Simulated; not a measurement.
# 3-layer 2H-WSTe (2H stacking) in a perpendicular field

Wanted: the out-of-plane response of the 3-layer 2H-WSTe (2H stacking). A positive field points along +c.

Program: an electronic-structure code. Level of theory: plane-wave DFT, PBE-D3(BJ), built-in PAW (set soft_1); PAW set soft_1. Results are calculated unless marked as measured.

This is a report of a sequence of runs, with most program output left out.

### Step 1. The structure

The cell holds 9 atoms: 3 Te, 3 W and 3 S. Cell: a = 3.365 Å, b = 3.365 Å, c = 65.841 Å, α = 90.0°, β = 90.0°, γ = 120.0°. Regions: layer 1: 2H-WSTe, 3 atoms (1 Te, 1 W and 1 S); layer 2: 2H-WSTe, 3 atoms (1 Te, 1 W and 1 S); layer 3: 2H-WSTe, 3 atoms (1 Te, 1 W and 1 S). Vacuum lies along c.

### Step 2. Relaxing the slab

The starting cell is a guess, so the in-plane lattice and the atoms are relaxed first, with the slab cut off from its images along the normal.

input.yaml

```yaml
crystal:
  lattice:
    - [3.365, 0.0, 0.0]
    - [-1.6825, 2.9141754837, 0.0]
    - [0.0, 0.0, 65.8409505745]
  atoms:
    - { symbol: Te, position: [0.3333333333, 0.6666666667, 0.3675524091] }
    - { symbol: W, position: [0.0, 0.0, 0.3993886556] }
    - { symbol: S, position: [0.3333333333, 0.6666666667, 0.4239557593] }
    - { symbol: Te, position: [0.0, 0.0, 0.4717983249] }
    - { symbol: W, position: [0.3333333333, 0.6666666667, 0.5036345714] }
    - { symbol: S, position: [0.0, 0.0, 0.5282016751] }
    - { symbol: Te, position: [0.3333333333, 0.6666666667, 0.5760442407] }
    - { symbol: W, position: [0.0, 0.0, 0.6078804873] }
    - { symbol: S, position: [0.3333333333, 0.6666666667, 0.6324475909] }
  periodic: [true, true, false]
kpoints:
  mp_grid: { grid: [12, 12, 1] }
hamiltonian:
  xc: pbe
  dispersion: d3bj
  pseudopotentials: { kind: paw, paw: { folder: soft_1 } }
scf:
  occupations: { method: fermi_dirac, width: 0.05 }
  convergence: { dr2_threshold: 1.0e-09 }
relax:
  f_tol: 0.004
  max_steps: 90
  cell: {}
output:
  write_potential: true
  write_density: true
  volumetric_format: npy
```

On the command line:

```console
$ dft run input.yaml --threads 4 --pin off --max-ram 8192MiB --backend cpu --events-out ev --progress --plain --runs-dir out
```

It took 3.4 min on 4 threads of Arm Neoverse V2, shared host; peak memory 1.5 GiB; 13 min of CPU time.

Step by step:

| step | energy less that of the first step (eV) | largest force component (eV/Å) | volume (Å³) |
| --- | --- | --- | --- |
| 1 | 0.0000 | 2.1355 | 645.65 |
| 2 | -1.0832 | 0.9246 | 631.59 |
| 3 | -1.1884 | 0.1811 | 628.20 |
| 4 | -1.2205 | 0.0747 | 629.66 |
| 5 | -1.2228 | 0.0275 | 629.72 |
| 6 | -1.2235 | 0.0063 | 630.49 |
| 7 | -1.2236 | 0.0028 | 630.22 |
| 8* | -1.2224 | 0.0030 | 630.22 |

Relaxation steps marked * repeat the geometry before them on a plane-wave basis chosen anew for their cell, so energy and pressure can jump there.

Forces are held to the 6 operations that the run works with; a distortion that breaks them can't arise in this run.

| cell as run | before | after | change |
| --- | --- | --- | --- |
| a (Å) | 3.365 | 3.325 | -1.2 % |
| b (Å) | 3.365 | 3.325 | -1.2 % |

The atoms that moved most (Å, along periodic axes as changes of fractional coordinates times the final cell, across vacuum about the mean position):

| atom | dx | dy | dz | length |
| --- | --- | --- | --- | --- |
| Te1 | 0.000 | 0.000 | 0.562 | 0.562 |
| S9 | 0.000 | 0.000 | -0.553 | 0.553 |
| W8 | 0.000 | 0.000 | -0.416 | 0.416 |
| W2 | 0.000 | 0.000 | 0.390 | 0.390 |
| S3 | 0.000 | 0.000 | 0.259 | 0.259 |
| Te7 | 0.000 | 0.000 | -0.246 | 0.246 |
| Te4 | 0.000 | 0.000 | 0.162 | 0.162 |
| S6 | 0.000 | 0.000 | -0.145 | 0.145 |

Numbers from this step:

* energy at zero smearing: -54811.3299 eV

The lattice constant a goes from 3.365 to 3.325 Å.

### Step 3. Atoms held, field 0

A sawtooth potential applies the field, turning back in the middle of the vacuum. With the dipole correction the typed value is the field outside the slab. The induced dipole is small, so the SCF threshold is tight.

The cell differs from the one that the last finished run ended in (c 65.841 → 34.326 Å).

input.yaml

```yaml
crystal:
  lattice:
    - [3.3245561338, 0.0, 0.0]
    - [-1.6622780669, 2.8791500682, 0.0]
    - [0.0, 0.0, 34.325820551]
  atoms:
    - { symbol: Te, position: [0.3333333333, 0.6666666667, 0.2621932952] }
    - { symbol: W, position: [0.0, 0.0, 0.3182596931] }
    - { symbol: S, position: [0.3333333333, 0.6666666667, 0.3615450477] }
    - { symbol: Te, position: [0.0, 0.0, 0.4504954772] }
    - { symbol: W, position: [0.3333333333, 0.6666666667, 0.5065019311] }
    - { symbol: S, position: [0.0, 0.0, 0.5497506311] }
    - { symbol: Te, position: [0.3333333333, 0.6666666667, 0.6385688139] }
    - { symbol: W, position: [0.0, 0.0, 0.6946710294] }
    - { symbol: S, position: [0.3333333333, 0.6666666667, 0.7378067048] }
kpoints:
  mp_grid: { grid: [18, 18, 1] }
  band_path:
    path: [[0, 0, 0], [0.5, 0, 0], [0.33333333, 0.33333333, 0], [0, 0, 0]]
    npoints: 16
hamiltonian:
  xc: pbe
  dispersion: d3bj
  pseudopotentials: { kind: paw, paw: { folder: soft_1 } }
scf:
  occupations: { method: fermi_dirac, width: 0.02585 }
  convergence: { dr2_threshold: 1.0e-10 }
efield:
  axis: 3
  dipole_correction: true
  ramp_position: 0.97
  ramp_width: 0.06
  amplitude: 0
output:
  dos: { projected: true, e_range: [-6, 5] }
  write_potential: true
  write_density: true
  volumetric_format: npy
  elf: true
```

Run time: 43 s. Hardware: 4 threads; peak memory 1.3 GiB.

This step gave:

```
energy at zero smearing        : -54811.3332 eV
work function, upper face      : 5.669 eV
work function, lower face      : 3.072 eV
dipole along the normal        : -0.1374 e·Å
step between the vacuum levels : 2.597 eV
```

Running mean over a fixed 2.7 Å (it still follows the layers) of the planar mean; the ramp of the sawtooth is left out. The electron's electrostatic potential energy less the Fermi level by z:

```
z (Å)  electron's electrostatic potential energy less the Fermi level (eV)
    4                                                                 3.07
    5                                                                 3.07
    6                                                                 2.98
    7                                                                 1.46
    8                                                                -3.17
    9                                                                -7.12
   10                                                                -10.4
   11                                                                -10.3
   12                                                                -8.83
   13                                                                -3.26
   14                                                                -2.29
   15                                                                -4.88
   16                                                                -8.88
   17                                                                -9.86
   18                                                                -9.83
   19                                                                -4.90
   20                                                                -1.65
   21                                                                -2.59
   22                                                                -6.18
   23                                                                -9.21
   24                                                                -9.06
   25                                                                -7.01
   26                                                               -0.990
   27                                                                 3.84
   28                                                                 5.58
   29                                                                 5.66
   30                                                                 5.67
   31                                                                 5.67
```

The density of states has structure finer than the step of the table below, so its rows give means over 0.25 eV, whole bins alone (the curve runs from -6 to 1.99 eV). Peaks (eV: height): -5.310: 13.2, -4.130: 13.6, -3.960: 28.8, -3.550: 13.8, -1.970: 12.4, -1.840: 12.1, -1.230: 16.9.

The density of states by energy, zero at the Fermi level; means over each step:

energy (eV), density of states (states/eV a cell) and a bar from the least value:
```
    -5.75        5.3 ##############
    -5.50        6.0 ################
    -5.25        7.7 ######################
    -5.00        5.8 ###############
    -4.75        6.8 ###################
    -4.50        6.9 ###################
    -4.25        8.1 #######################
    -4.00       10.1 ##############################
    -3.75        4.4 ###########
    -3.50        9.6 ############################
    -3.25        8.4 ########################
    -3.00        5.9 ################
    -2.75        6.6 ##################
    -2.50        6.9 ###################
    -2.25        5.3 ##############
    -2.00        7.2 ####################
    -1.75        9.2 ###########################
    -1.50        3.4 #######
    -1.25        7.4 #####################
    -1.00        4.0 #########
    -0.75        1.6 #
    -0.50        5.6 ###############
    -0.25        1.2 
     0.00        1.4 
     0.25        3.4 #######
     0.50        2.0 ###
     0.75        3.0 ######
     1.00        7.4 #####################
     1.25        5.3 ##############
     1.50        6.8 ###################
     1.75        8.7 #########################
```

Projected DOS per atom over height of the atomic layer and energy from the Fermi level. Layers: Te W S Te W S Te W S from below.

Ten even steps from '0' (0.00 states/eV) to '9' (3.29 states/eV), each cell a mean:
```
031281130
031150130
291140000
120020000
150000000
010000000
000000151
000000131
000262130
010120120
262140422
120120311
130422111
120311133
422111134
311133112
122133234
133123112
123123111
112112122
222112222
112112211
```
Columns: height of the atomic layer (Å) from 9 to 25.3 (not evenly spaced); rows upwards: energy from the Fermi level (eV) from -5.96 to 1.96.

Electronic bands along the path, in eV, zero at the Fermi level:

| point | band 51 | band 52 | band 53 | band 54 | band 55 | band 56 | band 57 | band 58 |
| --- | --- | --- | --- | --- | --- | --- | --- | --- |
| Γ | -0.83 | -0.83 | -0.34 | 0.08 | 1.40 | 1.40 | 2.03 | 2.03 |
| halfway | -1.70 | -1.39 | -1.05 | -0.74 | 0.29 | 1.04 | 1.10 | 1.67 |
| M | -1.69 | -1.31 | -0.95 | -0.62 | 0.81 | 1.01 | 1.58 | 1.64 |
| halfway | -2.14 | -1.69 | -1.07 | -0.39 | 0.56 | 1.17 | 1.32 | 1.72 |
| K | -2.17 | -1.56 | -0.95 | -0.29 | 0.13 | 0.76 | 1.00 | 1.41 |
| halfway | -1.81 | -1.63 | -1.18 | -0.47 | 0.04 | 0.71 | 0.94 | 1.35 |
| Γ | -0.83 | -0.83 | -0.34 | 0.08 | 1.40 | 1.40 | 2.03 | 2.03 |

Valence density in the ca plane at fractional y = 0.667, with atoms of Te and S and W within 0.2 Å of it. It is the smooth field of the valence electrons, not physical close to the nuclei.

Ten steps, logarithmic in the rise over the least value, from '0' (0 e/Å³) to '9' (15 e/Å³), each cell a mean:
```
00000000000001122223332211000112332222222332
00000000000001111223332111000122333221222332
00000000000012222222322222100112332222222222
00000000000123443322223333210011222234543221
00000000000135786322223444321001112357764211
00000000000237998422224424421000112367775210
00000000000136897422224434421001112367775211
00000000000124665322223444310011122246653211
00000000000012333222222332110012222223332222
```
Columns run along c (16.0 Å, from fractional 0.11 to 0.57 of the cell), rows up along a (3.3 Å). Atoms in or near the plane, at fractional coordinates: Te at (0.26, 0.33), S at (0.36, 0.33), W at (0.51, 0.33).

Electrostatic potential energy in the ca plane at fractional y = 0.667, with atoms of Te and S and W within 0.2 Å of it. With pseudopotentials it is smooth inside the atoms' cores, unlike the true potential.

Values in eV, 5 rows by 16 columns, each cell a mean:
```
 10  10  10  10  10   9   7   5  -2  -6   6   9   6 -10   1   5
 10  10  10  10  10   9   2  -4   0  -2   2   7   7  -3   1  -5
 10  10  10  10  10   8 -13 -15  -1   0 -29  -3   8   6  -7 -35
 10  10  10  10  10   8 -13  -7  -2  -2 -33  -8   8   7 -10 -37
 10  10  10  10  10   9  -5 -15   1   0  -8   5   7   1  -1 -18
```
Columns run along c (16.0 Å, from fractional 0.06 to 0.52 of the cell; values clipped at the 3rd and 97th percentile), rows up along a (3.3 Å). Atoms in or near the plane, at fractional coordinates: Te at (0.26, 0.33), S at (0.36, 0.33), W at (0.51, 0.33).

ELF in the ca plane at fractional y = 0.667, with atoms of Te and S and W within 0.2 Å of it. It is the smooth field of the valence electrons, not physical close to the nuclei.

Ten even steps from '0' (0.00) to '9' (0.91), each cell a mean:
```
00000000000123444322322332101476555543346787
00000000000012333212321221001476545543346788
00000000002455555532223565410366556532225777
00000000136776445652237888851134555334533454
00000001368974212453258757983012343357663231
00000001478963001342257304994000122365265221
00000001368973101442257425994001233366474221
00000000247875323553247888972023454346653343
00000000014676555642225787630255556422324666
```
Columns run along c (16.0 Å, from fractional 0.11 to 0.57 of the cell), rows up along a (3.3 Å). Atoms in or near the plane, at fractional coordinates: Te at (0.26, 0.33), S at (0.36, 0.33), W at (0.51, 0.33).

The work function of the upper face is 5.67 eV.

### Step 4. Single point, field 0.1 V/Å

Edit input.yaml of step 3 so:

```diff
@@ -30,7 +30,6 @@
   dipole_correction: true
-  ramp_position: 0.97
-  ramp_width: 0.06
-  amplitude: 0
+  ramp_position: 0.9636
+  ramp_width: 0.0632
+  amplitude: 0.1
 output:
-  dos: { projected: true, e_range: [-6, 5] }
   write_potential: true
@@ -38,2 +37 @@
   volumetric_format: npy
-  elf: true
```

The job ended after 43 s (4 threads; peak memory 1.2 GiB; 2.8 min of CPU time).

The dipole is -0.0379 e·Å, 0.0994 e·Å from its value without field.

### Step 5. Atoms held, field -0.1 V/Å

Edit input.yaml of step 4 so:

```diff
@@ -32,3 +32,3 @@
   ramp_width: 0.0632
-  amplitude: 0.1
+  amplitude: -0.1
 output:
```

Wall time 43 s (4 threads); peak memory 1.2 GiB.

The dipole is -0.237 e·Å, -0.0994 e·Å from its value without field.

### Step 6. Atoms held, field 0.2 V/Å

Edit input.yaml of step 5 so:

```diff
@@ -32,3 +32,3 @@
   ramp_width: 0.0632
-  amplitude: -0.1
+  amplitude: 0.2
 output:
```

Wall time 43 s (4 threads); peak memory 1.2 GiB.

The dipole is 0.0616 e·Å, 0.199 e·Å from its value without field.

### Step 7. Atoms held, field 0.3 V/Å

Edit input.yaml of step 6 so:

```diff
@@ -30,5 +30,5 @@
   dipole_correction: true
-  ramp_position: 0.9636
-  ramp_width: 0.0632
-  amplitude: 0.2
+  ramp_position: 0.9615
+  ramp_width: 0.0674
+  amplitude: 0.3
 output:
```

Wall time 44 s (4 threads); peak memory 1.2 GiB; 2.9 min of CPU time.

The dipole is 0.161 e·Å, 0.299 e·Å from its value without field.

### Step 8. Response, atoms held

This step: plane-wave DFT, PBE-D3(BJ), built-in PAW (set soft_1); response to a field along the normal, atoms held; PAW set soft_1.

The dipoles give the slope, and the difference of two potentials shows where the field is screened.

Numbers from this step:

```
equivalent conductor thickness p/(ε₀AE) : 18.79 Å
distance between the outer atoms        : 16.33 Å
```

Table of dipole of the cell by applied field:

```
applied field (V/Å)  dipole of the cell (e·Å)
             -0.100                    -0.237
              0.000                    -0.137
              0.100                   -0.0379
              0.200                    0.0616
              0.300                     0.161
```

Local field over the applied field, running mean. From the potentials at -0.1 and 0.1 V/Å; running mean over 2.8 Å. Local field over applied field against z:

```
z (Å)  local field over applied field
    5                           0.988
    6                           0.922
    7                           0.685
    8                           0.358
    9                          0.0927
   10                          0.0187
   11                          0.0120
   12                         0.00873
   13                         0.00609
   14                         0.00721
   15                         0.00361
   16                          5.9e-4
   17                          2.9e-5
   18                         -1.5e-4
   19                         -6.5e-4
   20                        -0.00174
   21                        -0.00456
   22                        -0.00329
   23                         0.00604
   24                          0.0193
   25                           0.103
   26                           0.371
   27                           0.696
   28                           0.931
   29                           0.991
   30                           0.999
```

The induced electron density oscillates, so the rows of the table below give means over windows of 1 Å about each position, cut where the curve ends. Its maxima inside the range that stand out by 2 % of the span (Å: e/Å³ per V/Å): 7.7: 0.00358, 8.9: 8.4e-4, 10.9: 9.2e-4, 11.9: 6.3e-5, 14.2: 7.8e-5, 23.5: 2.6e-4, 24.3: 0.00126, 25.5: -2.4e-4. Its minima: 8.6: 6.8e-4, 10.2: -8.7e-4, 11.4: -1.3e-4, 12.9: -1.3e-4, 23.0: -3.8e-4, 23.7: -6.4e-4, 24.9: -0.00136, 26.3: -0.00385.

Electrons, planar mean, per unit field. Induced electron density against z; means over each step:

z (Å), induced electron density (e/Å³ per V/Å) and a bar from the least value:
```
        5    0.00005 ###############
        6    0.00039 #################
        7    0.00196 ##########################
        8    0.00260 ##############################
        9    0.00061 ###################
       10   -0.00043 #############
       11    0.00033 #################
       12    0.00001 ###############
       13   -0.00009 ###############
       14    0.00005 ###############
       15    0.00003 ###############
       16   -0.00001 ###############
       17    0.00001 ###############
       18    0.00000 ###############
       19    0.00000 ###############
       20    0.00001 ###############
       21    0.00002 ###############
       22    0.00003 ###############
       23   -0.00015 ##############
       24    0.00025 ################
       25   -0.00076 ###########
       26   -0.00261 
       27   -0.00194 ####
       28   -0.00032 #############
       29   -0.00004 ###############
       30   -0.00001 ###############
```

By hand: between -0.1 and 0.1 V/Å the dipole changes by 0.1988 e·Å, a slope of 0.9941 e·Å²/V. A perfect conductor of thickness t has p = ε₀AEt, so t = 180.95 × 0.9941 / 9.572 = 18.79 Å (e/ε₀ = 180.95 V·Å, A in Å²).

The induced dipole is that of a conductor 18.79 Å thick.

### Step 9. What came out

| Item | Value |
| --- | --- |
| gap without field | none |
| work function, upper face | 5.67 eV |
| step between the vacuum levels | 2.60 eV |
| equivalent conductor thickness, atoms held | 18.8 Å |

In words: The induced dipole equals that of a perfect conductor 18.79 Å thick, while the outer atoms lie 16.33 Å apart. The two faces differ: the vacuum level above lies 2.60 eV higher than the one below. There is no gap over 0.03 eV, with or without the field. The main runs have no spin polarisation; a magnetic state could lie lower and would change these results. Spin-orbit coupling is left out, which matters for the bands of elements this heavy.

[Logs are printed without paths, hosts, clocks, repeated set-up lines and the standing remarks that a program may print on its own settings, such as how far it seeks lower states.]

[Hosts, paths, dates, database ids (printed as entryN), source tags and the programs' standing remarks are cut or masked in the printed files.]

[Maps of the electrostatic potential energy from the program leave out the sawtooth potential of an applied field or a dipole correction, so their vacuum need not be flat; planar profiles and work functions include it.]

[The density of states shown here was stored with 400 of the rows of the run's finer table, so its peaks can read low, often by over a quarter, or be missed, and its means over a window can be off by a tenth or more.]
